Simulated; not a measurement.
# SiC (F-43m): Si_i (6-fold void), q = +3

How does the lattice of SiC (F-43m) respond to Si_i (6-fold void) at charge +3, and which states lie at the filling edge? The model is a cell of 54 host atoms with 1 Si put in.

Program: an electronic-structure code. Level of theory: plane-wave PAW DFT, r2SCAN; relaxation and single points of a defect supercell at fixed charge in a uniform background. Results are calculated unless marked as measured.

## (1) The starting structure

The cell holds 55 atoms: 28 Si and 27 C. Its edges and angles: a = 9.242 Å, b = 9.242 Å, c = 9.242 Å, α = 60.0°, β = 60.0°, γ = 60.0°. It derives from SiC (space group F-43m). Nearest the centre at fractional (0.208, 0.208, 0.708): Si55 at 0.00 Å, C6 at 1.81 Å, Si23 at 1.81 Å, Si11 at 1.81 Å, C24 at 1.81 Å, C12 at 1.81 Å, Si29 at 1.81 Å, C10 at 2.83 Å. The cell carries charge +3.

Structure file:

```xyz
55
Lattice="0.0000 6.5348 6.5348 6.5348 0.0000 6.5348 6.5348 6.5348 0.0000" Properties=species:S:1:pos:R:3 pbc="T T T"
Si    0.0000    0.0000    0.0000
C     1.0891    1.0891    1.0891
Si    2.1783    2.1783    0.0000
C     3.2674    3.2674    1.0891
Si    4.3566    4.3566    0.0000
C     5.4457    5.4457    1.0891
Si    2.1783    0.0000    2.1783
C     3.2674    1.0891    3.2674
Si    4.3566    2.1783    2.1783
C     5.4457    3.2674    3.2674
Si    6.5348    4.3566    2.1783
C     7.6240    5.4457    3.2674
Si    4.3566    0.0000    4.3566
C     5.4457    1.0891    5.4457
Si    6.5348    2.1783    4.3566
C     7.6240    3.2674    5.4457
Si    8.7131    4.3566    4.3566
C     9.8023    5.4457    5.4457
Si    0.0000    2.1783    2.1783
C     1.0891    3.2674    3.2674
Si    2.1783    4.3566    2.1783
C     3.2674    5.4457    3.2674
Si    4.3566    6.5348    2.1783
C     5.4457    7.6240    3.2674
Si    2.1783    2.1783    4.3566
C     3.2674    3.2674    5.4457
Si    4.3566    4.3566    4.3566
C     5.4457    5.4457    5.4457
Si    6.5348    6.5348    4.3566
C     7.6240    7.6240    5.4457
Si    4.3566    2.1783    6.5348
C     5.4457    3.2674    7.6240
Si    6.5348    4.3566    6.5348
C     7.6240    5.4457    7.6240
Si    8.7131    6.5348    6.5348
C     9.8023    7.6240    7.6240
Si    0.0000    4.3566    4.3566
C     1.0891    5.4457    5.4457
Si    2.1783    6.5348    4.3566
C     3.2674    7.6240    5.4457
Si    4.3566    8.7131    4.3566
C     5.4457    9.8023    5.4457
Si    2.1783    4.3566    6.5348
C     3.2674    5.4457    7.6240
Si    4.3566    6.5348    6.5348
C     5.4457    7.6240    7.6240
Si    6.5348    8.7131    6.5348
C     7.6240    9.8023    7.6240
Si    4.3566    4.3566    8.7131
C     5.4457    5.4457    9.8023
Si    6.5348    6.5348    8.7131
C     7.6240    7.6240    9.8023
Si    8.7131    8.7131    8.7131
C     9.8023    9.8023    9.8023
Si    5.9903    5.9903    2.7228
```

Known beforehand: the electronic dielectric constant, 7.01, and the static one, 10.34, computed on the host (DFPT, PBEsol, on the LDA cell), and a cell off the functional's own equilibrium shifts the ionic part.

The cell's shortest repeat is 9.2 Å.

Spin is on, and the cell's moment is fixed at 1 μB.

## (2) Geometry, r2SCAN

Random displacements of about 0.05 Å break the site symmetry at the start, so that the relaxation can reach a distorted minimum if there is one. Forces are taken on a 2×2×2 shifted mesh. The cell holds 3 electrons fewer than the neutral one, with a uniform background that keeps it neutral on the whole. The electron count is odd, so at least one spin is unpaired; this run locks the moment at 1 μB.

Contents of qp3_M1.relax/input.yaml:

```yaml
crystal:
  lattice:
    - [0.0, 2.17828075, 2.17828075]
    - [2.17828075, 0.0, 2.17828075]
    - [2.17828075, 2.17828075, 0.0]
  atoms:
    - { symbol: Si, position: [0.0, 0.0, 0.0] }
    - { symbol: C, position: [0.25, 0.25, 0.25] }
  supercell: [3, 3, 3]
  defects:
    - { interstitial: { symbol: Si, position: [0.208333, 0.208333, 0.708333] } }
total_charge: 3
basis:
  ecutwfc: 500
  xc_grid: 2
hamiltonian:
  xc: r2scan
kpoints:
  mp_grid: { grid: [2, 2, 2], shift: [0.5, 0.5, 0.5] }
magnetization:
  spin_polarized: true
  initial_magnetization: 1
  spin_locking: { lock_magnetization: hard }
scf:
  occupations: { method: fixed }
  max_iter: 80
output:
  forces: true
  charged_corrections: { epsilon: 7.01, static_epsilon: 10.34 }
relax:
  f_tol: 0.02
  max_steps: 80
  random_displacement: { amplitude: 0.05, seed: 3416 }
checkpoint:
  write: "../qp3_M1.relax.run"
  compress: false
  write_wavefunctions: true
  write_every: 100000
```

The run is started by

```console
$ dft run input.yaml --threads 4 --pin off --max-ram 7536MiB --backend cpu --events-out ev --progress --plain --runs-dir out
```

Numbers of over 12 decimals in the logs are rounded to 6 here.

The program printed:

```text
[... repeated set-up lines and file paths are left out, and long positions are rounded to six places ...]
Warning: This run holds its total moment fixed (magnetization.spin_locking.lock_magnetization: hard) and mixes its density by anderson or broyden (scf.mixing.algorithm, typed or taken by auto). [...]
Engine: dft, aarch64-unknown-linux-gnu
Pseudopotentials: kind: paw
Pseudopotential: Si, paw, valence charge 4, recommended cutoff 500 eV (meta_gga), Si.paw
Pseudopotential: C, paw, valence charge 4, recommended cutoff 500 eV (meta_gga), C.paw
Functional definition: r2SCAN
  parameter k0 = 0.174
  parameter k1 = 0.065
  parameter a1 = 4.9479
  exchange = r2scan_x(k0 = k0, k1 = k1, a1 = a1)
  correlation = r2scan_c
Crystal: 55 atoms, lattice volume = 558.130 Å³
Basis set: ecut = 500 eV, 14163 PW (Γ), exchange–correlation on 144×144×144 points (8 copies of the dense FFT grid, shifted against one another)
Bands: 164, of which v1, the nominal top of the filled ones, is band 109 counted from 1 (108 counted from 0)
Symmetry: 1 space group operations
k-points: 4 of 8 (time reversal used)
Non-local potential: Si, projectors of the file, l = 0: 2, l = 1: 2, l = 2: 2
Non-local potential: C, projectors of the file, l = 0: 2, l = 1: 2, l = 2: 1
PAW form: soft (Blöchl's): semilocal exchange-correlation on the pseudo side does not see the compensation charge
PAW frozen core: Si, regenerated for the run's functional (the file was generated under x = pbe(κ = 0.804, μ = 0.219515), c = pbe(β = 0.066725))
PAW frozen core: C, regenerated for the run's functional (the file was generated under x = pbe(κ = 0.804, μ = 0.219515), c = pbe(β = 0.066725))
PAW one-centre angular grid: Si, 302 points (default); XC on 160 Gauss nodes
PAW one-centre angular grid: C, 302 points (default); XC on 239 of its mesh's 2573 points in the sphere
Initial density: superposition of atomic densities (chi_scale 0.1, normalization cell)
Starting moments: Σ|m| = 1 μB on 55 of 55 sites
Initial wavefunctions: pseudopotential atomic-orbital guess
Functional: x = r2scan, c = r2scan; τ floored in thin density (d = 2e-4 eV/Å³)
SCF iter   1: F=—  HF=-24759.312570 eV  |F-HF|=—  |Δ(HF+E_count)|=         —  Δρ=7.57e-2 (↑7.56e-2 ↓7.57e-2)  dr2=1.61e2  dr2_τ=4.07e0  dr2_m=7.95e-2  M=1.000 μB ∫|m|=1.003 μB  β_m=1.20  ethr=3.10e-3  ⟨swp⟩=5.0  Hψ=4576  notcnv=0  defer=424
preconditioner: auto → Resta (q_TF=auto, 2.331 Å⁻¹)  ε∞=3.9  [insulator: Δε(μ)=1.217 eV  Ē_g=13.615 eV  n_scr=112 (ndim 8)  ℏωp=23.2 eV  f_vac=0.000  ε∞_Penn≈3.9]
spin=Collinear: Resta preconditioning applied to the charge; magnetization (m = ρ↑ − ρ↓) channel mixes plain (no charge-response kernel on spin).
SCF iter   2: F=—  HF=-24729.144439 eV  |F-HF|=—  |Δ(HF+E_count)|=    3.02e1  Δρ=4.37e-2 (↑4.37e-2 ↓4.37e-2)  dr2=5.28e1  dr2_τ=3.61e-1  dr2_m=9.41e-4  M=1.000 μB ∫|m|=1.094 μB  β_m=1.20  ethr=3.10e-3  ⟨swp⟩=3.0  Hψ=2304  notcnv=0  defer=424  κ⁻¹=1.0e0(r=1)
SCF iter   3: F=—  HF=-24718.668148 eV  |F-HF|=—  |Δ(HF+E_count)|=    1.05e1  Δρ=1.64e-2 (↑1.64e-2 ↓1.64e-2)  dr2=4.72e0  dr2_τ=1.79e-2  dr2_m=1.11e-3  M=1.000 μB ∫|m|=1.142 μB  β_m=1.20  ethr=3.10e-3  ⟨swp⟩=3.0  Hψ=2067  notcnv=0  defer=427  κ⁻¹=7.3e-2(r=2)
SCF iter   4: F=—  HF=-24718.963173 eV  |F-HF|=—  |Δ(HF+E_count)|=   2.95e-1  Δρ=1.08e-2 (↑1.07e-2 ↓1.08e-2)  dr2=1.58e0  dr2_τ=8.21e-3  dr2_m=1.63e-4  M=1.000 μB ∫|m|=1.126 μB  β_m=1.20  ethr=2.17e-3  ⟨swp⟩=3.0  Hψ=1918  notcnv=0  defer=428  κ⁻¹=4.3e-3(r=3)
SCF iter   5: F=—  HF=-24719.196876 eV  |F-HF|=—  |Δ(HF+E_count)|=   2.34e-1  Δρ=1.94e-3 (↑1.84e-3 ↓1.94e-3)  dr2=8.74e-2  dr2_τ=5.33e-4  dr2_m=3.77e-4  M=1.000 μB ∫|m|=1.106 μB  β_m=1.20  ethr=7.28e-4  ⟨swp⟩=3.8  Hψ=1803  notcnv=0  defer=428  κ⁻¹=1.4e-4(r=4)
SCF iter   6: F=—  HF=-24719.196781 eV  |F-HF|=—  |Δ(HF+E_count)|=   9.54e-5  Δρ=7.77e-4 (↑7.77e-4 ↓7.63e-4)  dr2=1.18e-2  dr2_τ=1.78e-4  dr2_m=2.24e-4  M=1.000 μB ∫|m|=1.110 μB  β_m=1.20  ethr=4.03e-5  ⟨swp⟩=3.1  Hψ=1874  notcnv=0  defer=428  κ⁻¹=7.6e-5(r=5)
SCF iter   7: F=—  HF=-24719.199532 eV  |F-HF|=—  |Δ(HF+E_count)|=   2.75e-3  Δρ=4.03e-4 (↑3.97e-4 ↓4.03e-4)  dr2=2.13e-3  dr2_τ=1.60e-5  dr2_m=1.00e-5  M=1.000 μB ∫|m|=1.108 μB  β_m=1.20  ethr=5.42e-6  ⟨swp⟩=2.9  Hψ=1642  notcnv=0  defer=428  κ⁻¹=1.0e-5(r=6)
SCF iter   8: F=—  HF=-24719.199578 eV  |F-HF|=—  |Δ(HF+E_count)|=   4.55e-5  Δρ=2.56e-4 (↑2.53e-4 ↓2.56e-4)  dr2=7.65e-4  dr2_τ=6.03e-6  dr2_m=4.59e-6  M=1.000 μB ∫|m|=1.107 μB  β_m=1.20  ethr=9.82e-7  ⟨swp⟩=2.2  Hψ=1947  notcnv=0  defer=428  κ⁻¹=4.2e-6(r=7)
SCF iter   9: F=—  HF=-24719.199922 eV  |F-HF|=—  |Δ(HF+E_count)|=   3.44e-4  Δρ=4.58e-5 (↑4.58e-5 ↓4.53e-5)  dr2=3.77e-5  dr2_τ=2.39e-7  dr2_m=9.81e-7  M=1.000 μB ∫|m|=1.107 μB  β_m=1.20  ethr=3.52e-7  ⟨swp⟩=2.5  Hψ=1774  notcnv=0  defer=428  κ⁻¹=2.6e-7(r=8)
SCF iter  10: F=—  HF=-24719.199934 eV  |F-HF|=—  |Δ(HF+E_count)|=   1.19e-5  Δρ=2.15e-5 (↑2.06e-5 ↓2.15e-5)  dr2=8.24e-6  dr2_τ=4.67e-8  dr2_m=8.34e-8  M=1.000 μB ∫|m|=1.108 μB  β_m=1.20  ethr=4.61e-9  ⟨swp⟩=4.0  Hψ=3617  notcnv=0  κ⁻¹=1.8e-7(r=8)
SCF iter  11: F=—  HF=-24719.199928 eV  |F-HF|=—  |Δ(HF+E_count)|=   5.39e-6  Δρ=9.80e-6 (↑9.24e-6 ↓9.80e-6)  dr2=1.40e-6  dr2_τ=1.09e-8  dr2_m=4.58e-8  M=1.000 μB ∫|m|=1.107 μB  β_m=1.20  ethr=3.80e-9  ⟨swp⟩=3.1  Hψ=3081  notcnv=0  κ⁻¹=3.6e-7(r=8)
SCF iter  12: F=-24719.199928 eV  HF=-24719.199928 eV  |F-HF|=7.25e-9  |Δ(HF+E_count)|=   5.97e-7  Δρ=4.89e-6 (↑4.89e-6 ↓4.82e-6)  dr2=3.86e-7  dr2_τ=2.56e-9  dr2_m=3.97e-9  M=1.000 μB ∫|m|=1.107 μB  ethr=6.43e-10  ⟨swp⟩=3.0  Hψ=2941  notcnv=0
SCF 1 converged in 12 iterations: F = -24719.199928 eV  dr2 = 3.86e-7
  greatest PAW one-centre occupation: 0.777 electrons in one spin orbital (limit 2), on the Si atom at site 54 (counted from 0), in its partial waves of l = 0
relax step   1: F+E_penalty+E_count = -24719.19992766 eV  Δ(F+E_penalty+E_count) = +0.000e0 eV  max|allowed force component| = 1.760e1 eV/Å  Δτ_max = 0.0000 Å  (12 SCF iters, dr2 threshold 1.00e-5 eV, accepted)
[... the SCF cycles and remarks between the steps are left out from here to the last step ...]
relax step   2: F+E_penalty+E_count = -24727.17643404 eV  Δ(F+E_penalty+E_count) = -7.977e0 eV  max|allowed force component| = 6.358e0 eV/Å  Δτ_max = 0.1953 Å  (8 SCF iters, dr2 threshold 1.00e-4 eV, accepted)
relax step   3: F+E_penalty+E_count = -24729.16037299 eV  Δ(F+E_penalty+E_count) = -1.984e0 eV  max|allowed force component| = 1.329e0 eV/Å  Δτ_max = 0.1388 Å  (8 SCF iters, dr2 threshold 1.00e-4 eV, accepted)
[...]
SCF iter   2: F=—  HF=-24731.245751 eV  |F-HF|=—  |Δ(HF+E_count)|=   4.19e-5  Δρ=8.75e-5 (↑8.70e-5 ↓8.75e-5)  dr2=2.34e-4  dr2_τ=2.33e-7  dr2_m=2.74e-8  M=1.000 μB ∫|m|=1.051 μB  β_m=1.20  ethr=2.71e-7  ⟨swp⟩=1.2  Hψ=1378  notcnv=0  defer=418  κ⁻¹=1.0e0(r=1)
SCF iter   3: F=—  HF=-24731.245694 eV  |F-HF|=—  |Δ(HF+E_count)|=   5.80e-5  Δρ=3.76e-5 (↑3.76e-5 ↓3.75e-5)  dr2=3.39e-5  dr2_τ=6.40e-8  dr2_m=1.56e-8  M=1.000 μB ∫|m|=1.051 μB  β_m=1.20  ethr=1.08e-7  ⟨swp⟩=2.0  Hψ=1442  notcnv=0  defer=396  κ⁻¹=1.5e-1(r=2)
SCF iter   4: F=—  HF=-24731.245437 eV  |F-HF|=—  |Δ(HF+E_count)|=   2.56e-4  Δρ=1.48e-5 (↑1.48e-5 ↓1.47e-5)  dr2=6.30e-6  dr2_τ=1.27e-8  dr2_m=1.56e-9  M=1.000 μB ∫|m|=1.051 μB  β_m=1.20  ethr=1.56e-8  ⟨swp⟩=2.0  Hψ=1568  notcnv=0  defer=396  κ⁻¹=4.1e-3(r=3)
SCF iter   5: F=—  HF=-24731.245437 eV  |F-HF|=—  |Δ(HF+E_count)|=   3.34e-8  Δρ=5.09e-6 (↑4.86e-6 ↓5.09e-6)  dr2=4.48e-7  dr2_τ=2.06e-9  dr2_m=4.96e-9  M=1.000 μB ∫|m|=1.051 μB  β_m=1.20  ethr=2.90e-9  ⟨swp⟩=2.0  Hψ=1566  notcnv=0  defer=396  κ⁻¹=3.1e-4(r=4)
SCF iter   6: F=—  HF=-24731.245438 eV  |F-HF|=—  |Δ(HF+E_count)|=   9.89e-8  Δρ=2.70e-6 (↑2.60e-6 ↓2.70e-6)  dr2=1.35e-7  dr2_τ=6.06e-10  dr2_m=7.73e-10  M=1.000 μB ∫|m|=1.051 μB  β_m=1.20  ethr=4.61e-11  ⟨swp⟩=4.0  Hψ=3665  notcnv=0  κ⁻¹=1.9e-4(r=5)
SCF iter   7: F=—  HF=-24731.245438 eV  |F-HF|=—  |Δ(HF+E_count)|=   2.21e-8  Δρ=9.62e-7 (↑9.10e-7 ↓9.62e-7)  dr2=1.30e-8  dr2_τ=7.85e-11  dr2_m=5.31e-10  M=1.000 μB ∫|m|=1.051 μB  β_m=1.20  ethr=4.61e-11  ⟨swp⟩=3.1  Hψ=3081  notcnv=0  κ⁻¹=3.1e-5(r=6)
SCF iter   8: F=-24731.245438 eV  HF=-24731.245438 eV  |F-HF|=4.77e-10  |Δ(HF+E_count)|=   7.38e-9  Δρ=4.34e-7 (↑4.34e-7 ↓4.34e-7)  dr2=3.62e-9  dr2_τ=1.93e-11  dr2_m=1.78e-11  M=1.000 μB ∫|m|=1.051 μB  ethr=6.01e-12  ⟨swp⟩=3.0  Hψ=3018  notcnv=0
SCF 10 converged in 8 iterations: F = -24731.245438 eV  dr2 = 3.62e-9
relax step  10: F+E_penalty+E_count = -24731.24543759 eV  Δ(F+E_penalty+E_count) = -2.007e-4 eV  max|allowed force component| = 1.561e-2 eV/Å  Δτ_max = 0.0027 Å  (8 SCF iters, accepted)
NSCF: frozen V_eff on 4 k-points
the band table was solved once a step of the walk had ended and its energy, with any forces and stress, was formed, with the checks that follow a solve (7558 applications of the Hamiltonian). They found nothing against the state; [...]
iter 1 solved again at ethr=1.68e-12 eV; its pass at ethr=3.10e-3 eV (dr2=3.65e-9 eV) is discarded
SCF iter   1: F=—  HF=-24731.245438 eV  |F-HF|=—  |Δ(HF+E_count)|=         —  Δρ=4.35e-7 (↑4.34e-7 ↓4.35e-7)  dr2=3.63e-9  dr2_τ=1.94e-11  dr2_m=1.77e-11  M=1.000 μB ∫|m|=1.051 μB  β_m=1.20  ethr=1.68e-12  ⟨swp⟩=2.5  Hψ=4547  notcnv=0
SCF iter   2: F=-24731.245438 eV  HF=-24731.245438 eV  |F-HF|=4.22e-10  |Δ(HF+E_count)|=  4.51e-10  Δρ=3.25e-7 (↑3.19e-7 ↓3.25e-7)  dr2=1.99e-9  dr2_τ=8.06e-12  dr2_m=1.25e-12  M=1.000 μB ∫|m|=1.051 μB  ethr=1.67e-12  ⟨swp⟩=1.9  Hψ=1813  notcnv=0
SCF 11 converged in 2 iterations: F = -24731.245438 eV  dr2 = 1.99e-9
NSCF: frozen V_eff on 4 k-points
the band table was solved once a step of the walk had ended and its energy, with any forces and stress, was formed, with the checks that follow a solve (4725 applications of the Hamiltonian). They found nothing against the state; [...]
SCF converged after 2 iterations
Stability not checked: this state was not tested for a lower state beside it, because the mixer in use, unlike msr1, does not test its closes by its own steps (another_mixer; see scf.mixing.algorithm and scf.lower_state_search)
Magnetization: 1.0000 μB (109.0000 up, 108.0000 down)
Absolute magnetization: 1.0548 μB (∫|ρ↑−ρ↓|, with the PAW one-centre terms)
Spin contamination: 0.0013 ħ² per cell (⟨S²⟩ above its minimum at these occupations)
Per-site moments (μB) at R_I (Å): [(0.00670216, 0.747172), (0.00402512, 0.757359), (0.00929928, 0.773207), [... 52 left out ...]
Free energy (F): -24731.245438 eV
Harris-Foulkes:  -24731.245438 eV  (|F-HF|=4.22e-10)
Internal energy: -24731.245438 eV  (E = F + TS)
E sigma→0 (E₀):  -24731.245438 eV
Fermi energy:    11.797015 (↑ 11.949045, ↓ 9.516483) eV
--- Per-component energies (eV) ---
  E_band       = 728.968216
  E_kinetic    = 3688.936105
  E_local      = -2786.065939  (includes V_loc(G=0)·N_el)
  E_nonlocal   = 1373.679657
  E_hartree    = 884.610777
  E_xc         = -2764.473555
  E_vxc        = -3220.714660  (∫ρ·V_xc dr)
  E_paw        = -17265.205366  (= ΣΔE_a)
  E_vpaw       = -247.206694  (= ΣTr[D̂ρ^β])
  E_aug_tail   = 0.000231  (compensation charges beyond the density's cutoff)
  E_vtau       = 151.118123  (kinetic-family band-sum trace: ∫τ·v_τ [+ j·A + Jᵃ·Aᵃ] dr)
  E_ewald      = -7859.918332
  E_core_change = -2.809014  (= ΣΔE_core)
  E_smearing   = -0.000000  (= −TS)
  E_closure    = -0.000000  (closes the sum)
  E_deformation_potential = 55.624334  (in the stress; not in F)
  Σ components = -24731.245438   (vs F -24731.245438, Δ=0.00e0)
--- Forces (eV/Å), atoms counted from 1 ---
  atom   1  Si    -0.00119021     0.00497634     0.00076902
  atom   2  C      0.00475769     0.00436898    -0.00258726
  [... 3 atoms left out ...]
  atom   6  C     -0.00775973    -0.00846944    -0.00294056
  [... 3 atoms left out ...]
  atom  10  C     -0.00087400     0.00254245    -0.00446390
  atom  11  Si    -0.00204553    -0.01432443     0.00353755
  atom  12  C      0.00309698    -0.00686888     0.00869271
  [... 9 atoms left out ...]
  atom  22  C      0.00208344     0.00014605    -0.00617911
  atom  23  Si    -0.01548038    -0.00286643     0.00353607
  atom  24  C     -0.00794428     0.00274739     0.01003402
  [... 2 atoms left out ...]
  atom  27  Si    -0.00389649    -0.00451658    -0.00858389
  [... 1 atom left out ...]
  atom  29  Si     0.00484292     0.00347988     0.01383484
  [... 25 atoms left out ...]
  atom  55  Si     0.01459786     0.01345029    -0.01511787
  max |Σ_I F_I| component: 7.09e-3 eV/Å
--- Charged-cell corrections in eV (Makov–Payne, q = +3.000 e, ε = 10.340) ---
  F (periodic)     = -24731.245438  (uncorrected; the corrections below are reported, never added to it)
  E_corr1          = +2.198391  (monopole, q²α_M/2εL)
  F Makov-Payne    = -24729.047047  (F + E_corr1; no measured alignment; for a localised charge, not one spread in a band: unchecked)
  no potential alignment in this run, which stands beside a crystal: run the host's input off dft write-host-input, and read the two finished runs by dft place-levels (neither reads a slab, a wire or a sheet, whose cell leaves a vacuum)
--- Band table (eV; the first three rows and the last of 8) ---
  k-point 0 ↑: bands = ["-7.4942", "-5.9071", "-5.1532", "-4.9618", [... 156 left out ...] "18.4540", "18.4543", "18.5947", "18.6400"]
  k-point 1 ↑: bands = ["-7.4379", "-5.8945", "-5.5214", "-5.1790", [... 156 left out ...] "18.2363", "18.2716", "18.3113", "18.3967"]
  [... further k-points left out ...]
--- Relaxed structure (10 steps of the walk, 10 accepted, 0 SCFs on fresh bases) ---
  F+E_penalty+E_count = -24731.24543759 eV   max|allowed force component| = 1.561e-2 eV/Å
  atoms:
    - { symbol: Si, position: [-0.014831, -0.014194, 0.013819] }
    - { symbol: C, position: [0.085914, 0.086525, 0.074411] }
    [... 3 atoms left out ...]
    - { symbol: C, position: [0.086135, 0.086744, 0.750337] }
    [... 3 atoms left out ...]
    - { symbol: C, position: [0.084785, 0.419223, 0.410202] }
    - { symbol: Si, position: [-0.014841, 0.350270, 0.649364] }
    - { symbol: C, position: [0.085874, 0.410946, 0.750076] }
    [... 9 atoms left out ...]
    - { symbol: C, position: [0.418611, 0.085411, 0.410193] }
    - { symbol: Si, position: [0.349662, -0.014226, 0.649365] }
    - { symbol: C, position: [0.410325, 0.086484, 0.750086] }
    [... 2 atoms left out ...]
    - { symbol: Si, position: [0.334194, 0.334817, 0.329379] }
    [... 1 atom left out ...]
    - { symbol: Si, position: [0.348301, 0.348907, 0.649766] }
    [... 25 atoms left out ...]
    - { symbol: Si, position: [0.167119, 0.167732, 0.831093] }
```

It took 7.9 min on 4 threads of Arm Neoverse V2, shared host; peak memory 3.3 GiB.

Step by step:

| step | energy less that of the first step (eV) | largest force component (eV/Å) |
| --- | --- | --- |
| 1 | 0.0000 | 17.6018 |
| 2 | -7.9765 | 6.3585 |
| 3 | -9.9604 | 1.3293 |
| 4 | -10.4639 | 1.3452 |
| 5 | -10.9746 | 1.4554 |
| 6 | -11.5771 | 1.0961 |
| 7 | -12.0312 | 0.2628 |
| 8 | -12.0435 | 0.1323 |
| 9 | -12.0453 | 0.0350 |
| 10 | -12.0455 | 0.0156 |

The atoms that moved most (Å, from the sites as typed, ahead of the random displacement, the mean shift of all atoms taken out):

| atom | dx | dy | dz | length |
| --- | --- | --- | --- | --- |
| Si55 | 0.535 | 0.535 | -0.533 | 0.926 |
| Si23 | -0.208 | -0.004 | 0.016 | 0.208 |
| Si11 | -0.004 | -0.208 | 0.016 | 0.208 |
| Si29 | -0.010 | -0.010 | 0.202 | 0.202 |
| Si1 | -0.004 | -0.004 | -0.188 | 0.188 |
| Si19 | -0.010 | 0.182 | 0.010 | 0.182 |
| Si7 | 0.182 | -0.010 | 0.010 | 0.182 |
| C2 | -0.039 | -0.039 | 0.040 | 0.068 |

The largest force component ends at 0.0156 eV/Å, within the tolerance of 0.02 eV/Å. The energy fell by 12.05 eV, counted from the randomly displaced start.

Neighbours of Si55 at the end:

| atom | distance (Å) |
| --- | --- |
| C6 | 1.832 |
| C24 | 1.835 |
| C12 | 1.835 |
| C2 | 1.836 |
| Si29 | 2.368 |
| Si7 | 2.369 |
| Si19 | 2.369 |
| Si23 | 2.377 |
| Si11 | 2.377 |
| Si1 | 2.378 |

Among the atoms that came to bonding distance: Si1–Si55 2.38 Å (from 2.83); C2–Si55 1.84 Å (from 2.83); Si7–Si55 2.37 Å (from 2.83).

[end of part 1 of 2]

[Logs are printed without paths, hosts, clocks, repeated set-up lines and the standing remarks that a program may print on its own settings, such as how far it seeks lower states.]

[Hosts, paths, dates, database ids (printed as entryN), source tags and the programs' standing remarks are cut or masked in the printed files.]

[A defect's name tells the site on which it was built; relaxed atoms can leave that site.]

[For some hosts the program warned that the k-mesh of the response run may be too coarse for force constants and the static dielectric constant; such warnings are not shown here.]
